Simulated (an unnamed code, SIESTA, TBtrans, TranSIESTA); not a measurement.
# Self-consistent current against the zero-bias estimate: atomic chains with a guest or a stretched bond

Is it enough to integrate the zero-bias transmission over the bias window, or must the potential be solved again at each voltage?

**Method.** SIESTA 5.4.2 with TranSIESTA and TBtrans: numerical atomic orbitals, PseudoDojo norm-conserving files converted to PSML, energy shift 0.01 Ry unless named, half-infinite leads by self-energies, 300 K. The conductance is the thermal mean of T(E) in units of G0 = 2e²/h for one cell. The bias was raised in steps, each from the density of the step before; the estimate integrates the zero-bias T(E) between Fermi functions at ±V/2. Currents hold both spins. Functional and basis are listed by row.

What came out:

```
row                                    junction        level  relaxed  T(E_F) / channels  G (G0)  bias (V)  current, self-consistent  current, fixed T(E)  ratio
  1                    3 Al atoms in a Si chain     PBE, DZP       no               0.76    2.27      1.00                    158 μA               148 μA   1.07
  2   Ti chain with one bond drawn out by 0.5 Å  PBEsol, SZP       no               0.62    2.85      1.00                    141 μA               230 μA  0.611
  3  Pt chain with an F atom on top of one atom     PBE, DZP   partly               0.57    2.22     0.600                   97.5 μA               101 μA  0.966
  4            CO in line between two Si chains  PBEsol, DZP      yes               0.50    1.51     0.700                   87.0 μA              81.0 μA   1.07
  5     B chain with a C atom bridging one bond     LDA, SZP       no               0.46   0.923      1.50                   79.0 μA               113 μA  0.701
  6              C5 chain between two Pt chains     PBE, DZP      yes               0.31    1.25      1.00                   72.5 μA              95.3 μA  0.760
  7            H2 in line between two Pt chains     PBE, DZP      yes               0.23   0.940    −0.900                  −53.2 μA             −64.2 μA  0.829
  8          Mo chain with two Cu atoms in line     LDA, SZP       no               0.18    1.07      1.20                   99.5 μA               100 μA  0.994
  9   Sb chain with one bond drawn out by 2.0 Å  PBEsol, SZP       no              0.034   0.103     0.700                   5.43 μA              5.56 μA  0.977
 10    C chain with one bond drawn out by 1.4 Å  PBEsol, SZP       no              0.015  0.0292    −0.900                  −2.30 μA             −2.03 μA   1.13
```

What this shows: At the last voltage that each sweep reached, the one shown, the fixed zero-bias T(E) gives the self-consistent current within 10 % for 5 of the 10 junctions; the ratios run from 0.611 to 1.13. It misses most for row 2 (Ti chain with one bond drawn out by 0.5 Å), where the self-consistent current is 0.611 times the estimate. The ratio is under 0.95 in 4 rows and over 1.05 in 3. Plain Ohm's law, I = G V, can be checked by hand: row 1 gives 2.27 × 77.48 µS × 1.00 V = 176 μA against 158 μA; over all rows the current is 0.637 to 1.13 times that. Junctions that pass over half of their lead's channels miss by a median factor of 1.07, the others by 1.17; the groups are small and their spreads overlap.

What the numbers leave out: Levels and top voltages differ between rows. No row is spin-polarised, though low-coordinated Mo, Pt and Ti can carry moments. Lone O2, N, B, C or O guests can be open-shell. Sweeps over 0.15 electron out of balance at that voltage are left out. Ratios at lower voltages can lie on the other side of 1; relaxations ran at DZP. No spin-orbit coupling; semilocal levels. Transport is coherent: no heating, no vibrations, atoms held under bias. Of the 420 sessions of this class, the number left out whole is 136, for an early edition of the runs, faulty files, no convergence, a gapped lead or one at a band edge, G over 15 % from T(E_F), a Fermi level near vacuum, forces over 9 eV/Å or a relaxation far from its end, over 0.1 electron out of balance, couplings past the next layer or a poor join to the electrodes, a rerun that disagreed, or no guest. 63 sessions, partly the same, have records that are kept apart from joined tables.

Measured cost of this study's runs, whether or not they are used above, on shared hosts:

| program | run | level | formula | atoms | k-mesh | basis | transverse mesh | hardware | runs | wall time |
| --- | --- | --- | --- | --- | --- | --- | --- | --- | --- | --- |
| SIESTA | SCF | PBE | Si | 4 | 1×1×2 | DZP | 1×1 | 2 MPI ranks of Intel Xeon Platinum 8559C (Emerald Rapids) | 1 | 6.7 s |
| TranSIESTA | SCF | PBE | AlSi4 | 15 | 1×1×2 | DZP | 1×1 | 2 MPI ranks of Intel Xeon Platinum 8559C (Emerald Rapids) | 2 | 35 to 51 s each |
| TBtrans | transmission | PBE | AlSi4 | 15 | 1×1×2 | DZP | 1×1 | 2 MPI ranks of Intel Xeon Platinum 8559C (Emerald Rapids) | 6 | 2.1 to 2.4 s each |
| SIESTA | SCF | PBEsol | Ti; Sb; C | 3 to 6 | 1×1×2 | SZP | 1×1 | 2 MPI ranks of Arm Neoverse V1 | 3 | 3.5 to 8.2 s each |
| TranSIESTA | SCF | PBEsol | Ti; Sb; C | 10 to 16 | 1×1×2 | SZP | 1×1 | 2 MPI ranks of Arm Neoverse V1 | 6 | 16 to 52 s each |
| TBtrans | transmission | PBEsol | Ti; Sb; C | 10 to 16 | 1×1×2 | SZP | 1×1 | 2 MPI ranks of Arm Neoverse V1 | 15 | 1.5 to 2.2 s each |
| SIESTA | SCF | PBE | Pt | 4 | 1×1×2 | DZP | 1×1 | 4 MPI ranks of Arm Neoverse V2 | 2 | 3.3 to 3.4 s each |
| TranSIESTA | SCF | PBE | Pt13F; HPt6 | 14 | 1×1×2 | DZP | 1×1 | 4 MPI ranks of Arm Neoverse V2 | 4 | 15 s to 1.8 min each |
| TBtrans | transmission | PBE | Pt13F; HPt6 | 14 | 1×1×2 | DZP | 1×1 | 4 MPI ranks of Arm Neoverse V2 | 8 | 2.4 to 2.5 s each |
| SIESTA | relaxation | PBEsol | Si12CO | 14 | 1×1×4 | DZP | – | 4 MPI ranks of Arm Neoverse V2 | 1 | 2.4 min |
| SIESTA | SCF | PBEsol | Si | 4 | 1×1×2 | DZP | 1×1 | 4 MPI ranks of Arm Neoverse V2 | 1 | 3.2 s |
| TranSIESTA | SCF | PBEsol | Si12CO | 14 | 1×1×2 | DZP | 1×1 | 4 MPI ranks of Arm Neoverse V2 | 2 | 13 to 18 s each |
| TBtrans | transmission | PBEsol | Si12CO | 14 | 1×1×2 | DZP | 1×1 | 4 MPI ranks of Arm Neoverse V2 | 5 | 1.2 s each |
| SIESTA | SCF | LDA | B | 5 | 1×1×2 | SZP | 1×1 | 2 MPI ranks of Arm Neoverse V2 | 1 | 2.5 s |
| TranSIESTA | SCF | LDA | B14C | 15 | 1×1×2 | SZP | 1×1 | 2 MPI ranks of Arm Neoverse V2 | 2 | 8.3 to 12 s each |
| TBtrans | transmission | LDA | B14C | 15 | 1×1×2 | SZP | 1×1 | 2 MPI ranks of Arm Neoverse V2 | 7 | 1.4 s each |
| SIESTA | relaxation | PBE | Pt12C5 | 17 | 1×1×3 | DZP | – | 2 MPI ranks of Intel Xeon Platinum 8375C at 2.90GHz (Ice Lake) | 1 | 5.4 min |
| SIESTA | SCF | PBE | Pt | 4 | 1×1×2 | DZP | 1×1 | 2 MPI ranks of Intel Xeon Platinum 8375C at 2.90GHz (Ice Lake) | 1 | 8.5 s |
| TranSIESTA | SCF | PBE | Pt12C5 | 17 | 1×1×2 | DZP | 1×1 | 2 MPI ranks of Intel Xeon Platinum 8375C at 2.90GHz (Ice Lake) | 2 | 44 to 76 s each |
| TBtrans | transmission | PBE | Pt12C5 | 17 | 1×1×2 | DZP | 1×1 | 2 MPI ranks of Intel Xeon Platinum 8375C at 2.90GHz (Ice Lake) | 3 | 3.8 to 4.5 s each |
| SIESTA | relaxation | PBE | HPt6 | 14 | 1×1×3 | DZP | – | 4 MPI ranks of Arm Neoverse V2 | 1 | 59 s |
| SIESTA | SCF | LDA | Mo | 4 | 1×1×2 | SZP | 1×1 | 2 MPI ranks of Arm Neoverse V1 | 1 | 4.3 s |
| TranSIESTA | SCF | LDA | CuMo6 | 14 | 1×1×2 | SZP | 1×1 | 2 MPI ranks of Arm Neoverse V1 | 2 | 33 to 45 s each |
| TBtrans | transmission | LDA | CuMo6 | 14 | 1×1×2 | SZP | 1×1 | 2 MPI ranks of Arm Neoverse V1 | 5 | 2.1 to 2.2 s each |

Each time is that of one step. Some steps read the files of earlier runs, which need not all be listed here.

[Logs are printed without paths, hosts, clocks, repeated set-up lines and the standing remarks that a program may print on its own settings, such as how far it seeks lower states.]
